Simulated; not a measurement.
## Decaying states in the gap of Hf2AsNCl2

Wanted: the relaxed cell of Hf2AsNCl2, its band edges and its decay constants. It is built by putting As for part of the N in the HfNCl structure of space group R-3m, with the volume rescaled by atomic radii. The parent structure comes from the Materials Project.

Method: PBE DFT, plane waves, PAW files, in the first sound run; inputs show where later runs differ.

The structure was built from a prototype and need not be the compound's stable phase.

### 1. Starting point

It takes space group R3m (No. 160, trigonal). Conventional cell: a = 3.688 Å, b = 3.688 Å, c = 29.558 Å, α = 90.00°, β = 90.00°, γ = 120.00°. Nearest to Hf lie 3 N at 2.18 Å and 1 As at 2.23 Å and 3 Cl at 2.83 Å. Nearest to Hf lie 3 As at 2.18 Å and 1 N at 2.23 Å and 3 Cl at 2.83 Å. Nearest to As lie 4 Hf at 2.18 to 2.23 Å. Nearest to N lie 4 Hf at 2.18 to 2.23 Å. Cl has 3 Hf at 2.83 Å nearest. Nearest to Cl lie 3 Hf at 2.83 Å. It derives from HfNCl. As for part of the N in the HfNCl structure of space group R-3m. Farther neighbours and most contacts between anions are not listed.

Structure file:

```cif
data_structure
_symmetry_space_group_name_H-M 'R3m:H'
_symmetry_Int_Tables_number 160
_cell_length_a 3.6879
_cell_length_b 3.6879
_cell_length_c 29.5578
_cell_angle_alpha 90.000
_cell_angle_beta 90.000
_cell_angle_gamma 120.000
_cell_volume 348.15
loop_
_atom_site_label
_atom_site_type_symbol
_atom_site_symmetry_multiplicity
_atom_site_Wyckoff_symbol
_atom_site_fract_x
_atom_site_fract_y
_atom_site_fract_z
_atom_site_occupancy
Hf1 Hf 3 a 0.00000 0.00000 0.12124 1
Hf2 Hf 3 a 0.66667 0.33333 0.21210 1
As1 As 3 a 0.00000 0.00000 0.19656 1
N1 N 3 a 0.66667 0.33333 0.13677 1
Cl1 Cl 3 a 0.33333 0.66667 0.05807 1
Cl2 Cl 3 a 0.33333 0.66667 0.27527 1
```

### 2. Relaxing the new crystal

The substituted atoms don't fit the parent's cell, so cell and atoms relax together. A small smearing keeps the run stable in case the gap closes on the way.

Contents of input.yaml:

```yaml
crystal:
  lattice:
    - [1.8439487857, 1.0646043278, 9.8525948629]
    - [-1.8439487857, 1.0646043278, 9.8525948629]
    - [0.0, -2.1292086556, 9.8525948629]
  atoms:
    - { symbol: Hf, position: [0.87876347, 0.87876347, 0.87876347] }
    - { symbol: Hf, position: [0.12123653, 0.12123653, 0.12123653] }
    - { symbol: As, position: [0.80344154, 0.80344154, 0.80344154] }
    - { symbol: "N", position: [0.19655846, 0.19655846, 0.19655846] }
    - { symbol: Cl, position: [0.60859855, 0.60859855, 0.60859855] }
    - { symbol: Cl, position: [0.39140145, 0.39140145, 0.39140145] }
kpoints:
  mp_grid: { grid: [6, 6, 6] }
scf:
  occupations: { method: gaussian, width: 0.03 }
hamiltonian:
  xc: pbe
output:
  forces: true
  stress: true
relax:
  f_tol: 0.02
  max_steps: 60
  cell: {}
```

The run is started by

```bash
$ dft run input.yaml --threads 2 --pin off --max-ram 4096MiB --backend cpu --events-out ev --progress --plain --runs-dir out
```

Numbers of over 12 decimals in the logs are rounded to 6 here.

The log of the run:

```text
basis.fft_grid_basis auto: the FFT boxes are laid along the combinations [[1, 0, -1], [0, 1, -1], [0, 0, 1]] of the cell's own vectors, 3.688, 3.688 and 10.080 Å long. The dense box has 25×25×72 points. Along the cell's own vectors, as sized, it would have 72×72×72, 8.29 times as many. Of the 6 symmetry operations that the crystal satisfies within crystal.symmetry.tolerance (time reversal apart; of a slab, those that [...]
Engine: dft, aarch64-unknown-linux-gnu
Pseudopotentials: kind: paw
Pseudopotential: Hf, paw, valence charge 26, recommended cutoff 420 eV (normal), Hf.paw
Pseudopotential: As, paw, valence charge 15, recommended cutoff 420 eV (normal), As.paw
Pseudopotential: N, paw, valence charge 5, recommended cutoff 420 eV (normal), N.paw
Pseudopotential: Cl, paw, valence charge 7, recommended cutoff 420 eV (normal), Cl.paw
Functional definition: PBE
  parameter kappa = 0.804
  parameter beta = 0.066725
  exchange = pbe_x(kappa = kappa, mu = beta*pi^2/3)
  correlation = pbe_c(beta = beta)
Crystal: 6 atoms, lattice volume = 116.048 Å³
Basis set: ecut = 420 eV, 2253 PW (Γ), FFT grids on a1−a3, a2−a3, a3, exchange–correlation on 50×50×144 points (8 copies of the dense FFT grid, shifted against one another)
Bands: 52, of which v1, the nominal top of the filled ones, is band 43 counted from 1 (42 counted from 0)
Symmetry: 6 space group operations
Space group: R3m (ITA 160), of the structure as read, at distance tolerance 4.9e-5 Å
k-points: 32 of 216 (time reversal used)
Non-local potential: Hf, projectors of the file, l = 0: 3, l = 1: 2, l = 2: 2, l = 3: 3
Non-local potential: As, projectors of the file, l = 0: 2, l = 1: 2, l = 2: 3, l = 3: 1
Non-local potential: N, projectors of the file, l = 0: 2, l = 1: 2, l = 2: 1
Non-local potential: Cl, projectors of the file, l = 0: 2, l = 1: 2, l = 2: 2
PAW form: soft (Blöchl's): semilocal exchange-correlation on the pseudo side does not see the compensation charge
PAW one-centre angular grid: Hf, 590 points (default); XC on 64 Gauss nodes
PAW one-centre angular grid: As, 590 points (default); XC on 64 Gauss nodes
PAW one-centre angular grid: N, 110 points (default); XC on 64 Gauss nodes
PAW one-centre angular grid: Cl, 110 points (default); XC on 64 Gauss nodes
Initial density: superposition of atomic densities (neutral atoms: chi_scale 0, normalization atom), corrected by the library's trained network
Initial wavefunctions: pseudopotential atomic-orbital guess
Functional: x = pbe(κ = 0.804, μ = 0.219515), c = pbe(β = 0.066725)
SCF iter   1: F=—  HF=-38843.710579 eV  |F-HF|=—  |Δ(HF+E_count)|=         —  Δρ=5.25e-3  dr2=1.19e-1  ethr=1.77e-3  ⟨swp⟩=6.0  Hψ=5946  notcnv=0  defer=10
preconditioner: auto → Resta (q_TF=auto, 2.595 Å⁻¹)  ε∞=4.2  [insulator: Δε(μ)=1.257 eV  Ē_g=16.404 eV  σ=0.030 eV  W_gap=1.00  n_scr=38 (ndim 8)  ℏωp=29.2 eV  f_vac=0.179  D(μ)=0.00/eV (n_scr^D=0)  ε∞_Penn≈4.2]
SCF iter   2: F=—  HF=-38843.692498 eV  |F-HF|=—  |Δ(HF+E_count)|=   1.81e-2  Δρ=2.50e-3  dr2=1.06e-2  ethr=1.38e-4  ⟨swp⟩=3.2  Hψ=2757  notcnv=0  defer=105
SCF iter   3: F=—  HF=-38843.691987 eV  |F-HF|=—  |Δ(HF+E_count)|=   5.11e-4  Δρ=1.26e-3  dr2=2.60e-3  ethr=1.23e-5  ⟨swp⟩=2.0  Hψ=2730  notcnv=0  defer=105
SCF iter   4: F=—  HF=-38843.692052 eV  |F-HF|=—  |Δ(HF+E_count)|=   6.41e-5  Δρ=5.41e-4  dr2=4.55e-4  ethr=3.02e-6  ⟨swp⟩=2.0  Hψ=2651  notcnv=0  defer=105
SCF iter   5: F=—  HF=-38843.692056 eV  |F-HF|=—  |Δ(HF+E_count)|=   4.21e-6  Δρ=1.75e-4  dr2=4.60e-5  ethr=5.30e-7  ⟨swp⟩=2.0  Hψ=2801  notcnv=0  defer=105
SCF iter   6: F=—  HF=-38843.692049 eV  |F-HF|=—  |Δ(HF+E_count)|=   7.01e-6  Δρ=7.79e-5  dr2=8.68e-6  ethr=5.35e-8  ⟨swp⟩=2.0  Hψ=2887  notcnv=0  defer=105
SCF iter   7: F=—  HF=-38843.692048 eV  |F-HF|=—  |Δ(HF+E_count)|=   7.99e-7  Δρ=3.46e-5  dr2=1.72e-6  ethr=1.01e-8  ⟨swp⟩=2.0  Hψ=2912  notcnv=0  defer=105
SCF iter   8: F=—  HF=-38843.692049 eV  |F-HF|=—  |Δ(HF+E_count)|=   1.40e-6  Δρ=1.09e-5  dr2=1.85e-7  ethr=2.00e-9  ⟨swp⟩=2.0  Hψ=2491  notcnv=0  defer=105
SCF iter   9: F=-38843.692049 eV  HF=-38843.692050 eV  |F-HF|=4.48e-8  |Δ(HF+E_count)|=   1.37e-7  Δρ=6.88e-6  dr2=6.89e-8  ethr=1.16e-10  ⟨swp⟩=5.7  Hψ=7716  notcnv=0
SCF 1 converged in 9 iterations: F = -38843.692049 eV  dr2 = 6.89e-8
  greatest PAW one-centre occupation: 1.000 electrons in one spin orbital (limit 2), on the As atom at site 2 (counted from 0), in its partial waves of l = 2
relax step   1: F+E_penalty+E_count = -38843.69204948 eV  Δ(F+E_penalty+E_count) = +0.000e0 eV  max|allowed force component| = 7.124e0 eV/Å  Δτ_max = 0.0000 Å  P = +30.402 GPa  Ω = 116.048 Å³  (9 SCF iters, dr2 threshold 1.00e-7 eV, accepted)
Crystal: 6 atoms, lattice volume = 129.632 Å³
Basis set: ecut = 420 eV, 2583 PW (Γ), FFT grids on a1−a3, a2−a3, a3, exchange–correlation on 50×50×144 points (8 copies of the dense FFT grid, shifted against one another)
Initial density: handed on by an earlier stage of this run
Initial wavefunctions: those handed on with the density
SCF iter   1: F=—  HF=-38847.459254 eV  |F-HF|=—  |Δ(HF+E_count)|=         —  Δρ=3.60e-2  dr2=5.17e0  ethr=3.10e-3  ⟨swp⟩=8.9  Hψ=7227  notcnv=0
preconditioner: auto → Resta (q_TF=auto, 2.548 Å⁻¹)  ε∞=5.2  [insulator: Δε(μ)=1.599 eV  Ē_g=12.322 eV  σ=0.030 eV  W_gap=1.00  n_scr=44 (ndim 8)  ℏωp=25.3 eV  f_vac=0.198  D(μ)=0.00/eV (n_scr^D=0)  ε∞_Penn≈5.2]
SCF iter   2: F=—  HF=-38846.615368 eV  |F-HF|=—  |Δ(HF+E_count)|=   8.44e-1  Δρ=1.62e-2  dr2=6.31e-1  ethr=3.10e-3  ⟨swp⟩=3.0  Hψ=2720  notcnv=0  defer=105
SCF iter   3: F=—  HF=-38846.497206 eV  |F-HF|=—  |Δ(HF+E_count)|=   1.18e-1  Δρ=7.71e-3  dr2=1.50e-1  ethr=7.33e-4  ⟨swp⟩=3.0  Hψ=2547  notcnv=0  defer=107
SCF iter   4: F=—  HF=-38846.470612 eV  |F-HF|=—  |Δ(HF+E_count)|=   2.66e-2  Δρ=2.85e-3  dr2=1.32e-2  ethr=1.75e-4  ⟨swp⟩=3.1  Hψ=2535  notcnv=0  defer=107
SCF iter   5: F=—  HF=-38846.468818 eV  |F-HF|=—  |Δ(HF+E_count)|=   1.79e-3  Δρ=1.10e-3  dr2=2.05e-3  ethr=1.54e-5  ⟨swp⟩=2.0  Hψ=3186  notcnv=0  defer=107
SCF iter   6: F=—  HF=-38846.467528 eV  |F-HF|=—  |Δ(HF+E_count)|=   1.29e-3  Δρ=5.57e-4  dr2=5.30e-4  ethr=2.38e-6  ⟨swp⟩=2.0  Hψ=2945  notcnv=0  defer=107
SCF iter   7: F=—  HF=-38846.467723 eV  |F-HF|=—  |Δ(HF+E_count)|=   1.95e-4  Δρ=1.38e-4  dr2=4.38e-5  ethr=6.16e-7  ⟨swp⟩=2.0  Hψ=2962  notcnv=0  defer=107
SCF iter   8: F=—  HF=-38846.467732 eV  |F-HF|=—  |Δ(HF+E_count)|=   8.80e-6  Δρ=6.75e-5  dr2=9.65e-6  ethr=5.09e-8  ⟨swp⟩=2.0  Hψ=2925  notcnv=0  defer=107
[...]
relax step  13: F+E_penalty+E_count = -38849.24958553 eV  Δ(F+E_penalty+E_count) = -4.063e-5 eV  max|allowed force component| = 2.670e-3 eV/Å  Δτ_max = 0.0015 Å  P = -0.004 GPa  Ω = 125.908 Å³  energy of the carried Pulay correction = -8.250e-3 eV  (7 SCF iters, dr2 threshold 7.70e-9 eV, accepted)
relax step  14: F+E_penalty+E_count = -38849.29560891 eV  Δ(F+E_penalty+E_count) = -4.602e-2 eV  max|allowed force component| = 4.798e-3 eV/Å  Δτ_max = 0.0000 Å  P = +0.401 GPa  Ω = 125.908 Å³  stress off target by 1.10e0 GPa  SCF on the basis re-selected at this cell (its energy is not comparable with the rows above)  (10 SCF iters)
relax step  15: F+E_penalty+E_count = -38849.30386831 eV  Δ(F+E_penalty+E_count) = -8.259e-3 eV  max|allowed force component| = 2.545e-1 eV/Å  Δτ_max = 0.0722 Å  P = +0.593 GPa  Ω = 129.570 Å³  energy of the carried Pulay correction = -2.387e-3 eV  (9 SCF iters, dr2 threshold 6.00e-7 eV, accepted)
relax step  16: F+E_penalty+E_count = -38849.31236867 eV  Δ(F+E_penalty+E_count) = -8.500e-3 eV  max|allowed force component| = 7.026e-2 eV/Å  Δτ_max = 0.0627 Å  P = +0.262 GPa  Ω = 131.115 Å³  energy of the carried Pulay correction = -3.535e-3 eV  (9 SCF iters, dr2 threshold 6.00e-7 eV, accepted)
relax step  17: F+E_penalty+E_count = -38849.31277299 eV  Δ(F+E_penalty+E_count) = -4.043e-4 eV  max|allowed force component| = 1.305e-2 eV/Å  Δτ_max = 0.0204 Å  P = -0.037 GPa  Ω = 132.006 Å³  energy of the carried Pulay correction = -4.271e-3 eV  (8 SCF iters, dr2 threshold 3.09e-7 eV, accepted)
relax step  18: F+E_penalty+E_count = -38849.31259114 eV  Δ(F+E_penalty+E_count) = +1.819e-4 eV  max|allowed force component| = 1.249e-2 eV/Å  Δτ_max = 0.0167 Å  P = -0.011 GPa  Ω = 132.619 Å³  energy of the carried Pulay correction = -4.779e-3 eV  (10 SCF iters, dr2 threshold 1.01e-8 eV, accepted)
relax step  19: F+E_penalty+E_count = -38849.31238820 eV  Δ(F+E_penalty+E_count) = +2.029e-4 eV  max|allowed force component| = 6.635e-3 eV/Å  Δτ_max = 0.0070 Å  P = -0.009 GPa  Ω = 132.918 Å³  energy of the carried Pulay correction = -5.031e-3 eV  (11 SCF iters, accepted)
relax step  20: F+E_penalty+E_count = -38849.31911358 eV  Δ(F+E_penalty+E_count) = -6.725e-3 eV  max|allowed force component| = 6.315e-3 eV/Å  Δτ_max = 0.0000 Å  P = +0.007 GPa  Ω = 132.918 Å³  stress off target by 6.90e-2 GPa  SCF on the basis re-selected at this cell (its energy is not comparable with the rows above)  (8 SCF iters)
relax step  21: F+E_penalty+E_count = -38849.31888570 eV  Δ(F+E_penalty+E_count) = +2.279e-4 eV  max|allowed force component| = 1.083e-2 eV/Å  Δτ_max = 0.0238 Å  P = +0.034 GPa  Ω = 133.970 Å³  energy of the carried Pulay correction = -6.066e-4 eV  (10 SCF iters, dr2 threshold 1.19e-8 eV, accepted)
relax step  22: F+E_penalty+E_count = -38849.31871920 eV  Δ(F+E_penalty+E_count) = +1.665e-4 eV  max|allowed force component| = 5.211e-3 eV/Å  Δτ_max = 0.0047 Å  P = -0.010 GPa  Ω = 134.325 Å³  energy of the carried Pulay correction = -8.172e-4 eV  (8 SCF iters, dr2 threshold 1.43e-8 eV, accepted)
iter 1 solved again at ethr=3.14e-7 eV; its pass at ethr=3.10e-3 eV (dr2=2.70e-4 eV) is discarded
SCF iter   1: F=—  HF=-38849.319555 eV  |F-HF|=—  |Δ(HF+E_count)|=         —  Δρ=3.30e-5  dr2=2.01e-7  ethr=3.14e-7  ⟨swp⟩=3.8  Hψ=10134  notcnv=0
eigensolver tolerance schedule: the retry pair's looser diagonalisation over-reported the residual by 1343.31 of it (diagonalisation noise at 0.16 of the residual, at the tolerance the schedule requests for it); recorded, not acted on — ethr = c·dr2/N_el stays at c = 1.0e-1
preconditioner: auto → Resta (q_TF=auto, 2.533 Å⁻¹)  ε∞=5.0  [insulator: Δε(μ)=0.511 eV  Ē_g=12.373 eV  σ=0.030 eV  W_gap=1.00  n_scr=46 (ndim 8)  ℏωp=24.8 eV  f_vac=0.159  D(μ)=0.00/eV (n_scr^D=0)  ε∞_Penn≈5.0]
SCF iter   2: F=—  HF=-38849.319580 eV  |F-HF|=—  |Δ(HF+E_count)|=   2.50e-5  Δρ=1.79e-5  dr2=1.07e-7  ethr=2.34e-10  ⟨swp⟩=2.9  Hψ=3735  notcnv=0
SCF iter   3: F=—  HF=-38849.319582 eV  |F-HF|=—  |Δ(HF+E_count)|=   1.33e-6  Δρ=9.48e-6  dr2=1.79e-8  ethr=1.24e-10  ⟨swp⟩=2.0  Hψ=2679  notcnv=0
SCF iter   4: F=—  HF=-38849.319582 eV  |F-HF|=—  |Δ(HF+E_count)|=   5.20e-7  Δρ=2.21e-6  dr2=2.97e-9  ethr=2.09e-11  ⟨swp⟩=2.0  Hψ=2570  notcnv=0
SCF iter   5: F=—  HF=-38849.319582 eV  |F-HF|=—  |Δ(HF+E_count)|=   2.21e-8  Δρ=4.89e-7  dr2=3.43e-10  ethr=3.45e-12  ⟨swp⟩=2.0  Hψ=2970  notcnv=0
SCF iter   6: F=—  HF=-38849.319582 eV  |F-HF|=—  |Δ(HF+E_count)|=  4.44e-10  Δρ=1.82e-7  dr2=7.60e-11  ethr=1.00e-12  ⟨swp⟩=2.0  Hψ=2923  notcnv=0
SCF iter   7: F=-38849.319582 eV  HF=-38849.319582 eV  |F-HF|=5.82e-11  |Δ(HF+E_count)|=  5.82e-11  Δρ=8.72e-8  dr2=1.45e-11  ethr=1.00e-12  ⟨swp⟩=4.7  Hψ=6315  notcnv=0
SCF 23 converged in 7 iterations: F = -38849.319582 eV  dr2 = 1.45e-11
relax step  23: F+E_penalty+E_count = -38849.31958220 eV  Δ(F+E_penalty+E_count) = -8.630e-4 eV  max|allowed force component| = 5.212e-3 eV/Å  Δτ_max = 0.0000 Å  P = -0.009 GPa  Ω = 134.325 Å³  stress off target by 1.17e-2 GPa  SCF on the basis re-selected at this cell (its energy is not comparable with the rows above)  (7 SCF iters)
basis re-selected at this cell: Δ(F+E_penalty+E_count) = -8.630e-4 eV, ΔP = +0.001 GPa vs the last step (what re-selecting the basis moved, of the pressure what is left beyond the Pulay correction that the steps carried, after the strain that the cell walked since its last selection, with what the two solves' SCF thresholds leave and, on support functions, any second-order correction that the steps lacked; it is no m [...]
SCF converged after 7 iterations
Free energy (F): -38849.319582 eV
Harris-Foulkes:  -38849.319582 eV  (|F-HF|=5.82e-11)
Internal energy: -38849.319582 eV  (E = F + TS)
E sigma→0 (E₀):  -38849.319582 eV
Fermi energy:    9.598682 eV
--- Per-component energies (eV) ---
  E_band       = -675.009289
  E_kinetic    = 1397.621331
  E_local      = -22533.179565  (includes V_loc(G=0)·N_el)
  E_nonlocal   = -3056.359347
  E_hartree    = 10688.433985
  E_xc         = -952.439036
  E_vxc        = -930.488674  (∫ρ·V_xc dr)
  E_paw        = -17133.722966  (= ΣΔE_a)
  E_vpaw       = 3070.528669  (= ΣTr[D̂ρ^β])
  E_aug_tail   = 0.000283  (compensation charges beyond the density's cutoff)
  E_ewald      = -7259.674267
  E_smearing   = -0.000000  (= −TS)
  E_closure    = 0.000000  (closes the sum)
  Σ components = -38849.319582   (vs F -38849.319582, Δ=0.00e0)
--- Forces (eV/Å), atoms counted from 1 ---
  atom   1  Hf     0.00000000    -0.00000000     0.00183009
  atom   2  Hf     0.00000000     0.00000000     0.00521213
  atom   3  As     0.00000000     0.00000000    -0.00289563
  atom   4  N      0.00000000     0.00000000    -0.00082222
  atom   5  Cl     0.00000000    -0.00000000    -0.00245951
  atom   6  Cl     0.00000000    -0.00000000    -0.00086342
  max |Σ_I F_I| component: 1.44e-6 eV/Å
--- Stress (GPa, compression-positive) ---
       -0.011659       0.000000       0.000000
        0.000000      -0.011659      -0.000000
        0.000000      -0.000000      -0.004097
  P = ⅓ Tr σ = -0.0091 GPa (-0.091 kbar)
--- Relaxed structure (20 steps of the walk, 20 accepted, 3 SCFs on fresh bases) ---
  F+E_penalty+E_count = -38849.31958220 eV   max|allowed force component| = 5.212e-3 eV/Å   (the final SCF, on the basis selected at the relaxed cell)
  cell:  # Å, volume = 134.3249 Å³
    - [1.767762, 1.020618, 12.408473]
    - [-1.767762, 1.020618, 12.408473]
    - [0, -2.041236, 12.408473]
  atoms:
    - { symbol: Hf, position: [0.895795, 0.895795, 0.895795] }
    - { symbol: Hf, position: [0.093963, 0.093963, 0.093963] }
    - { symbol: As, position: [0.802376, 0.802376, 0.802376] }
    - { symbol: N, position: [0.215221, 0.215221, 0.215221] }
    - { symbol: Cl, position: [0.612336, 0.612336, 0.612336] }
    - { symbol: Cl, position: [0.380308, 0.380308, 0.380308] }
```

Elapsed: 3.3 min, on 2 threads of Arm Neoverse V2, shared host; peak memory 0.5 GiB.

Relaxation path (22 of 23):

| step | energy less that of the first step (eV) | largest force component (eV/Å) | pressure (GPa) | volume (Å³) |
| --- | --- | --- | --- | --- |
| 1 | 0.0000 | 7.1241 | 30.40 | 116.05 |
| 2 | -2.7757 | 2.1425 | 8.49 | 129.63 |
| 3 | -3.3090 | 1.5853 | 1.14 | 137.80 |
| 4 | -3.9906 | 1.3673 | -1.64 | 139.15 |
| 5 | -4.3944 | 1.6945 | -6.68 | 139.31 |
| 6 | -4.9705 | 2.0870 | -6.12 | 133.09 |
| 7 | -5.3719 | 1.6284 | 1.53 | 119.80 |
| 8 | -5.5200 | 0.8670 | 0.17 | 124.66 |
| 9 | -5.5334 | 0.5484 | 0.27 | 125.97 |
| 10 | -5.5537 | 0.1237 | -0.37 | 125.29 |
| 11 | -5.5556 | 0.1317 | -0.39 | 126.14 |
| 13 | -5.5575 | 0.0027 | 0.00 | 125.91 |
| 14* | -5.6036 | 0.0048 | 0.40 | 125.91 |
| 15 | -5.6118 | 0.2545 | 0.59 | 129.57 |
| 16 | -5.6203 | 0.0703 | 0.26 | 131.12 |
| 17 | -5.6207 | 0.0130 | -0.04 | 132.01 |
| 18 | -5.6205 | 0.0125 | -0.01 | 132.62 |
| 19 | -5.6203 | 0.0066 | -0.01 | 132.92 |
| 20* | -5.6271 | 0.0063 | 0.01 | 132.92 |
| 21 | -5.6268 | 0.0108 | 0.03 | 133.97 |
| 22 | -5.6267 | 0.0052 | -0.01 | 134.32 |
| 23* | -5.6275 | 0.0052 | -0.01 | 134.32 |

Relaxation steps marked * repeat the geometry before them on a plane-wave basis chosen anew for their cell, so energy and pressure can jump there. Other such steps can lie between the rows shown.

Forces are held to the 6 operations that the run works with; a distortion that breaks them can't arise in this run.

| cell as run | before | after | change |
| --- | --- | --- | --- |
| a (Å) | 10.080 | 12.575 | +24.8 % |
| b (Å) | 10.080 | 12.575 | +24.8 % |
| c (Å) | 10.080 | 12.575 | +24.8 % |
| α (°) | 21.08 | 16.16 | -23.3 % |
| β (°) | 21.08 | 16.16 | -23.3 % |
| γ (°) | 21.08 | 16.16 | -23.3 % |
| volume (Å³/atom) | 19.34 | 22.39 | +15.7 % |

The atoms that moved most (Å, as changes of fractional coordinates times the final cell):

| atom | dx | dy | dz | length |
| --- | --- | --- | --- | --- |
| Hf2 | 0.000 | 0.000 | -1.015 | 1.015 |
| N4 | 0.000 | 0.000 | 0.695 | 0.695 |
| Hf1 | 0.000 | 0.000 | 0.634 | 0.634 |
| Cl6 | 0.000 | 0.000 | -0.413 | 0.413 |
| Cl5 | 0.000 | 0.000 | 0.139 | 0.139 |
| As3 | 0.000 | 0.000 | -0.040 | 0.040 |

The relaxed structure:

```xyz
6
Lattice="1.7678 1.0206 12.4085 -1.7678 1.0206 12.4085 0.0000 -2.0412 12.4085" Properties=species:S:1:pos:R:3 pbc="T T T"
Hf    0.0000    0.0000   33.3463
Hf    0.0000    0.0000    3.4978
As    0.0000    0.0000   29.8688
N     0.0000    0.0000    8.0117
Cl    0.0000    0.0000   22.7945
Cl    0.0000    0.0000   14.1571
```

This step gave:

```yaml
free_energy: -38849.3196 eV
fermi_energy: 9.599 eV
pressure: -0.009139 GPa
```

The largest force component on a free atom ends at 0.0052 eV/Å.

(Continued in part 2 of 2.)

[Logs are printed without paths, hosts, clocks, repeated set-up lines and the standing remarks that a program may print on its own settings, such as how far it seeks lower states.]

[Hosts, paths, dates, database ids (printed as entryN), source tags and the programs' standing remarks are cut or masked in the printed files.]
